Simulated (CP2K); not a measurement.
## Near-edge X-ray absorption of dimethyl sulfide by TDDFT

Aim: the absorption lines of gas-phase dimethyl sulfide (S L₂,₃ and C K edges), atom by atom, and how they depend on functional, basis and the core-level correction.

Method: linear-response TDDFT with core-valence separation, all-electron GAPW, in CP2K 2026.2.

This is a report of a sequence of runs, with most program output left out.

### 1. The structure

Bond lengths: C1–S2 1.808 Å, S2–C3 1.808 Å, C1–H4 1.093 Å, C1–H5 1.093 Å, C1–H6 1.093 Å, C3–H7 1.093 Å, C3–H8 1.093 Å, C3–H9 1.093 Å. Angles: C1–S2–C3 98.6°, S2–C1–H4 110.4°, S2–C1–H5 109.2°, S2–C1–H6 110.4°, H4–C1–H5 108.5°, H4–C1–H6 109.7°, H5–C1–H6 108.5°, S2–C3–H7 110.4°, S2–C3–H8 109.2°, S2–C3–H9 110.4°, H7–C3–H8 108.5°, H7–C3–H9 109.7°, H8–C3–H9 108.5°.

### 2. Relaxing the start structure

The start structure is a rough guess, built from the bonding pattern.

Contents of run.inp:

```
&GLOBAL
  PROJECT mol
  RUN_TYPE GEO_OPT
  PRINT_LEVEL LOW
  PREFERRED_DIAG_LIBRARY SCALAPACK
&END GLOBAL
&MOTION
  &GEO_OPT
    OPTIMIZER BFGS
    MAX_ITER 60
    MAX_FORCE 6.0E-4
    MAX_DR 6.0E-3
    RMS_DR 3.0E-3
  &END GEO_OPT
&END MOTION
&FORCE_EVAL
  &DFT
    BASIS_SET_FILE_NAME BASIS_MOLOPT_UZH
    POTENTIAL_FILE_NAME POTENTIAL_UZH
    CHARGE 0
    &MGRID
      CUTOFF 320
      REL_CUTOFF 40
    &END MGRID
    &SCF
      EPS_SCF 1.0E-6
      MAX_SCF 60
    &END SCF
    &XC
      &XC_FUNCTIONAL PBE
      &END XC_FUNCTIONAL
    &END XC
  &END DFT
  &SUBSYS
    &CELL
      ABC 12 12 12
      PERIODIC XYZ
    &END CELL
    &TOPOLOGY
      &CENTER_COORDINATES
      &END CENTER_COORDINATES
    &END TOPOLOGY
    &COORD
      C     1.285900    0.424100    0.214300
      S     0.029000    0.533700   -1.081300
      C    -1.284700   -0.400700   -0.261800
      H     1.544800   -0.620400    0.406400
      H     2.186600    0.951000   -0.111900
      H     0.925300    0.889800    1.135100
      H    -0.954300   -1.422200   -0.056500
      H    -2.158900   -0.443300   -0.916800
      H    -1.573800    0.088000    0.672300
    &END COORD
    &KIND C
      BASIS_SET TZV2P-MOLOPT-PBE-GTH-q4
      POTENTIAL GTH-PBE-q4
    &END KIND
    &KIND S
      BASIS_SET TZV2P-MOLOPT-PBE-GTH-q6
      POTENTIAL GTH-PBE-q6
    &END KIND
    &KIND H
      BASIS_SET TZV2P-MOLOPT-PBE-GTH-q1
      POTENTIAL GTH-PBE-q1
    &END KIND
  &END SUBSYS
&END FORCE_EVAL
```

Started as:

```bash
$ OMP_NUM_THREADS=2 cp2k.psmp -i run.inp -o run.out
```

Run time: 49 s. Hardware: 2 threads of Arm Neoverse V2, shared host; peak memory 0.97 GiB; 80 s of CPU time.

The optimisation converged. Bond lengths (Å): C1–S2 1.812, S2–C3 1.811, C–H 1.097 to 1.099.

### 3. S L₂,₃ edge, PBEh(45%), aug-cc-pVDZ

One atom of each bonding pattern is excited: S2 (bonded to 2 C).

Contents of run.inp:

```
&GLOBAL
  PROJECT mol
  RUN_TYPE ENERGY
  PRINT_LEVEL LOW
  PREFERRED_DIAG_LIBRARY SCALAPACK
&END GLOBAL
&FORCE_EVAL
  &DFT
    BASIS_SET_FILE_NAME EMSL_BASIS_SETS
    POTENTIAL_FILE_NAME POTENTIAL
    AUTO_BASIS RI_XAS MEDIUM
    CHARGE 0
    &MGRID
      CUTOFF 300
      REL_CUTOFF 50
      NGRIDS 5
    &END MGRID
    &QS
      METHOD GAPW
    &END QS
    &POISSON
      PERIODIC NONE
      PSOLVER WAVELET
    &END POISSON
    &SCF
      SCF_GUESS ATOMIC
      EPS_SCF 1.0E-07
      MAX_SCF 60
    &END SCF
    &RELATIVISTIC
      METHOD ZORA
      ZORA_TYPE MP
      TRANSFORMATION ATOM
    &END RELATIVISTIC
    &XC
      &XC_FUNCTIONAL
        &HYB_GGA_XC_PBEH
          _BETA 0.45
        &END HYB_GGA_XC_PBEH
      &END XC_FUNCTIONAL
      &HF
        FRACTION 0.45
        &MEMORY
          MAX_MEMORY 3000
        &END MEMORY
      &END HF
    &END XC
    &XAS_TDP
      &DONOR_STATES
        DEFINE_EXCITED BY_INDEX
        ATOM_LIST 2
        STATE_TYPES 2p
        N_SEARCH 7
        LOCALIZE
      &END DONOR_STATES
      TAMM_DANCOFF T
      N_EXCITED 16
      EXCITATIONS RCS_SINGLET
      EXCITATIONS RCS_TRIPLET
      SOC
      GRID S 150 200
      &KERNEL
        RI_REGION 3
        &XC_FUNCTIONAL
          &HYB_GGA_XC_PBEH
            _BETA 0.45
          &END HYB_GGA_XC_PBEH
        &END XC_FUNCTIONAL
        &EXACT_EXCHANGE
          FRACTION 0.45
        &END EXACT_EXCHANGE
      &END KERNEL
    &END XAS_TDP
    &LOCALIZE
    &END LOCALIZE
  &END DFT
  &SUBSYS
    &CELL
      ABC 13 13 13
      PERIODIC NONE
    &END CELL
    &TOPOLOGY
      &CENTER_COORDINATES
      &END CENTER_COORDINATES
    &END TOPOLOGY
    &COORD
      C     1.283982    0.421747    0.218293
      S     0.029577    0.535183   -1.083746
      C    -1.282612   -0.401516   -0.258561
      H     1.550273   -0.626507    0.414095
      H     2.175593    0.956282   -0.132145
      H     0.928106    0.890510    1.146472
      H    -0.957939   -1.431027   -0.051343
      H    -2.146850   -0.430448   -0.933773
      H    -1.580129    0.085776    0.680708
    &END COORD
    &KIND C
      BASIS_SET aug-cc-pVDZ
      POTENTIAL ALL
    &END KIND
    &KIND S
      BASIS_SET aug-cc-pVDZ
      POTENTIAL ALL
    &END KIND
    &KIND H
      BASIS_SET aug-cc-pVDZ
      POTENTIAL ALL
    &END KIND
  &END SUBSYS
&END FORCE_EVAL
```

Wall time 39 s (2 threads); peak memory 1.4 GiB; 63 s of CPU time.

127 basis functions. The leading line of an atom is its first one with 35 % of the strongest within 2.5 eV of its lowest line over the strength cut. The first lines with a strength over 0.0003, states within 0.01 eV together:

| atom | energy (eV) | states | strength, one atom |
| --- | --- | --- | --- |
| S2 (bonded to 2 C) | 163.62 | 1 | 0.0015 |
|  | 163.88 | 1 | 0.0016 |
|  | 164.62 | 1 | 0.0004 |
|  | 164.70 | 2 | 0.0034 |
|  | 164.82 | 1 | 0.0052 |
|  | 164.85 | 1 | 0.0014 |
|  | 164.88 | 1 | 0.0032 |

Broadened with Gaussians of full width 0.5 eV, alike atoms added (oscillator strength per eV; rows of zeros left out):

| E (eV) | sum |
| --- | --- |
| 163.25 | 0.001 |
| 163.50 | 0.003 |
| 163.75 | 0.005 |
| 164.00 | 0.003 |
| 164.25 | 0.002 |
| 164.50 | 0.010 |
| 164.75 | 0.024 |
| 165.00 | 0.018 |
| 165.25 | 0.007 |
| 165.50 | 0.006 |
| 165.75 | 0.010 |
| 166.00 | 0.013 |
| 166.25 | 0.008 |
| 166.50 | 0.006 |
| 166.75 | 0.003 |
| 167.00 | 0.003 |
| 167.25 | 0.003 |
| 167.50 | 0.002 |
| 167.75 | 0.003 |
| 168.00 | 0.006 |
| 168.25 | 0.005 |
| 168.50 | 0.002 |
| 168.75 | 0.003 |
| 169.00 | 0.005 |
| 169.25 | 0.005 |
| 169.50 | 0.004 |
| 169.75 | 0.002 |
| 170.00 | 0.002 |

### 4. GW2X correction, S L₂,₃ edge

Changed: GW2X switched on. The orbitals of the earlier run with this functional and basis are copied in, so most of the SCF is skipped.

run.inp: that of step 3 with these lines changed.

```diff
@@ -25,3 +25,3 @@
     &SCF
-      SCF_GUESS ATOMIC
+      SCF_GUESS RESTART
       EPS_SCF 1.0E-07
@@ -72,2 +72,4 @@
       &END KERNEL
+      &GW2X
+      &END GW2X
     &END XAS_TDP
```

It took 14 s on 2 threads; peak memory 1.4 GiB.

The closing ENERGY line (-478.330 Ha) differs from the SCF total energy (-479.399 Ha); it is printed after the GW2X step and isn't used here.

The lowest line over the strength cut lies at 167.06 eV, against 163.62 eV (PBEh(45%), aug-cc-pVDZ).

Core ionisation energies at this level: S2 170.39/170.49/171.55 eV; the 2p½ level lies 1.11 eV above the 2p3/2 pair.

### 5. C K edge, PBEh(45%), aug-cc-pVDZ

One atom of each bonding pattern is excited: C1 (bonded to S and 3 H), counted 2 times.

run.inp: that of step 4 with these lines changed.

```diff
@@ -25,3 +25,3 @@
     &SCF
-      SCF_GUESS RESTART
+      SCF_GUESS ATOMIC
       EPS_SCF 1.0E-07
@@ -29,7 +29,2 @@
     &END SCF
-    &RELATIVISTIC
-      METHOD ZORA
-      ZORA_TYPE MP
-      TRANSFORMATION ATOM
-    &END RELATIVISTIC
     &XC
@@ -50,4 +45,4 @@
         DEFINE_EXCITED BY_INDEX
-        ATOM_LIST 2
-        STATE_TYPES 2p
+        ATOM_LIST 1
+        STATE_TYPES 1s
         N_SEARCH 7
@@ -56,7 +51,4 @@
       TAMM_DANCOFF T
-      N_EXCITED 16
-      EXCITATIONS RCS_SINGLET
-      EXCITATIONS RCS_TRIPLET
-      SOC
-      GRID S 150 200
+      N_EXCITED 30
+      GRID C 150 200
       &KERNEL
@@ -72,4 +64,2 @@
       &END KERNEL
-      &GW2X
-      &END GW2X
     &END XAS_TDP
```

Wall time 38 s (2 threads); peak memory 1.4 GiB.

127 basis functions. The leading line of an atom is its first one with 35 % of the strongest within 2.5 eV of its lowest line over the strength cut. The first lines with a strength over 0.0015, states within 0.01 eV together:

| atom | energy (eV) | states | strength, one atom |
| --- | --- | --- | --- |
| C1 (bonded to S and 3 H), 2 alike | 283.97 | 1 | 0.0360 |
|  | 284.37 | 1 | 0.0079 |
|  | 285.07 | 1 | 0.0200 |
|  | 285.19 | 1 | 0.0222 |
|  | 285.66 | 1 | 0.0057 |
|  | 286.01 | 1 | 0.0059 |
|  | 286.66 | 1 | 0.0040 |

On this uncorrected scale the thresholds (GW2X ionisation energy less its shift, from the run below) lie at C1 286.5 eV; lines above them are discretised continuum.

Broadened with Gaussians of full width 0.5 eV, alike atoms added (oscillator strength per eV; rows of zeros left out):

```csv
E (eV),sum
283.50,0.011
283.75,0.078
284.00,0.140
284.25,0.083
284.50,0.034
284.75,0.041
285.00,0.128
285.25,0.135
285.50,0.056
285.75,0.033
286.00,0.028
286.25,0.016
286.50,0.020
286.75,0.031
287.00,0.034
287.25,0.037
287.50,0.065
287.75,0.086
288.00,0.063
288.25,0.039
288.50,0.014
288.75,0.004
289.00,0.005
289.25,0.010
289.50,0.012
289.75,0.005
290.00,0.001
290.25,0.004
290.50,0.006
290.75,0.008
291.00,0.012
291.25,0.006
291.50,0.001
291.75,0.001
292.00,0.007
292.25,0.012
292.50,0.007
292.75,0.016
293.00,0.053
293.25,0.067
```

### 6. GW2X correction, C K edge

Changed: GW2X switched on. The orbitals of the earlier run with this functional and basis are copied in, so most of the SCF is skipped.

run.inp: that of step 5 with these lines changed.

```diff
@@ -25,3 +25,3 @@
     &SCF
-      SCF_GUESS ATOMIC
+      SCF_GUESS RESTART
       EPS_SCF 1.0E-07
@@ -64,2 +64,4 @@
       &END KERNEL
+      &GW2X
+      &END GW2X
     &END XAS_TDP
```

Elapsed: 13 s, on 2 threads; peak memory 1.4 GiB.

The closing ENERGY line (-476.757 Ha) differs from the SCF total energy (-477.825 Ha); it is printed after the GW2X step and isn't used here.

Against PBEh(45%) in aug-cc-pVDZ, the leading line moves by +5.99 eV, to 289.96 eV.

```
atom  GW2X shift (eV)  core ionisation energy (eV)  leading line (eV)  term value (eV)
  C1             5.99                       292.50             289.96             2.54
```

### 7. Another functional, C K edge

Changed: functional from PBEh(45%) to PBE0.

run.inp: that of step 5 with these lines changed.

```diff
@@ -32,3 +32,2 @@
         &HYB_GGA_XC_PBEH
-          _BETA 0.45
         &END HYB_GGA_XC_PBEH
@@ -36,3 +35,3 @@
       &HF
-        FRACTION 0.45
+        FRACTION 0.25
         &MEMORY
@@ -57,3 +56,2 @@
           &HYB_GGA_XC_PBEH
-            _BETA 0.45
           &END HYB_GGA_XC_PBEH
@@ -61,3 +59,3 @@
         &EXACT_EXCHANGE
-          FRACTION 0.45
+          FRACTION 0.25
         &END EXACT_EXCHANGE
```

Run time: 37 s. Hardware: 2 threads; peak memory 1.4 GiB.

Against PBEh(45%) in aug-cc-pVDZ, the leading line moves by -5.96 eV, to 278.01 eV; the strength of C1's goes from 0.0360 to 0.0162. The next line of C1 over the strength cut lies 0.54 eV higher, against 0.40.

### 8. Another basis, S L₂,₃ edge

Changed: basis from aug-cc-pVDZ to 6-31G*.

run.inp: that of step 3 with these lines changed.

```diff
@@ -97,3 +97,3 @@
     &KIND C
-      BASIS_SET aug-cc-pVDZ
+      BASIS_SET 6-31G*
       POTENTIAL ALL
@@ -101,3 +101,3 @@
     &KIND S
-      BASIS_SET aug-cc-pVDZ
+      BASIS_SET 6-31G*
       POTENTIAL ALL
@@ -105,3 +105,3 @@
     &KIND H
-      BASIS_SET aug-cc-pVDZ
+      BASIS_SET 6-31G*
       POTENTIAL ALL
```

Wall time 27 s (2 threads); peak memory 1.1 GiB.

The lowest line over the strength cut lies at 163.24 eV, against 163.62 eV (PBEh(45%), aug-cc-pVDZ).

| atom | energy (eV) | states | strength, one atom |
| --- | --- | --- | --- |
| S2 (bonded to 2 C) | 163.24 | 1 | 0.0023 |
|  | 163.52 | 1 | 0.0021 |
|  | 164.32 | 1 | 0.0019 |
|  | 164.50 | 1 | 0.0020 |

### 9. GW2X on another functional, C K edge

Changed: functional from PBEh(45%) to PBE0 and GW2X switched on. The orbitals of the earlier run with this functional and basis are copied in, so most of the SCF is skipped.

run.inp: that of step 5 with these lines changed.

```diff
@@ -25,3 +25,3 @@
     &SCF
-      SCF_GUESS ATOMIC
+      SCF_GUESS RESTART
       EPS_SCF 1.0E-07
@@ -32,3 +32,2 @@
         &HYB_GGA_XC_PBEH
-          _BETA 0.45
         &END HYB_GGA_XC_PBEH
@@ -36,3 +35,3 @@
       &HF
-        FRACTION 0.45
+        FRACTION 0.25
         &MEMORY
@@ -57,3 +56,2 @@
           &HYB_GGA_XC_PBEH
-            _BETA 0.45
           &END HYB_GGA_XC_PBEH
@@ -61,5 +59,7 @@
         &EXACT_EXCHANGE
-          FRACTION 0.45
+          FRACTION 0.25
         &END EXACT_EXCHANGE
       &END KERNEL
+      &GW2X
+      &END GW2X
     &END XAS_TDP
```

Run time: 13 s. Hardware: 2 threads; peak memory 1.4 GiB.

The closing ENERGY line (-476.751 Ha) differs from the SCF total energy (-477.781 Ha); it is printed after the GW2X step and isn't used here.

Against PBEh(45%) in aug-cc-pVDZ, the leading line moves by +7.20 eV, to 291.17 eV. The next line of C1 over the strength cut lies 0.54 eV higher, against 0.40.

| atom | GW2X shift (eV) | core ionisation energy (eV) | leading line (eV) | term value (eV) |
| --- | --- | --- | --- | --- |
| C1 | 13.16 | 292.29 | 291.17 | 1.12 |

### 10. The S L₂,₃ edge level by level

| level | exact exchange (%) | S2 (eV) |
| --- | --- | --- |
| PBEh(45%) | 45 | 163.8 |
| PBEh(45%) + GW2X | 45 | 167.2 |

First maxima of the broadened partial spectra.

### 11. The C K edge level by level

```
           level  exact exchange (%)  C1 (eV)
            PBE0                  25   278.01
       PBEh(45%)                  45   283.97
     PBE0 + GW2X                  25   291.17
PBEh(45%) + GW2X                  45   289.96
```

Leading lines.

### 12. What came out

```json
{"C 1s ionisation energy, PBEh(45%) + GW2X": "C1 292.50 eV", "S L₂,₃ edge, leading lines, PBEh(45%) + GW2X": "S2 168.13 eV", "C K edge, leading lines, PBEh(45%) + GW2X": "C1 289.96 eV"}
```

In words: At the C K edge the leading line of C1 moves from 278.0 eV (PBE0) to 284.0 eV (PBEh(45%)); with GW2X it lies at 291.2 eV (PBE0) and 290.0 eV (PBEh(45%)). Lines are vertical, at one geometry, with no vibrational structure. GW2X ionisation energies and lines can be off by 1 to 2 eV either way, and a good line position may hide errors that cancel. Rydberg lines, and the discretised continuum above threshold, depend on the basis and the box.

[Logs are printed without paths, hosts, clocks, repeated set-up lines and the standing remarks that a program may print on its own settings, such as how far it seeks lower states.]

[Hosts, paths, dates, database ids (printed as entryN), source tags and the programs' standing remarks are cut or masked in the printed files.]
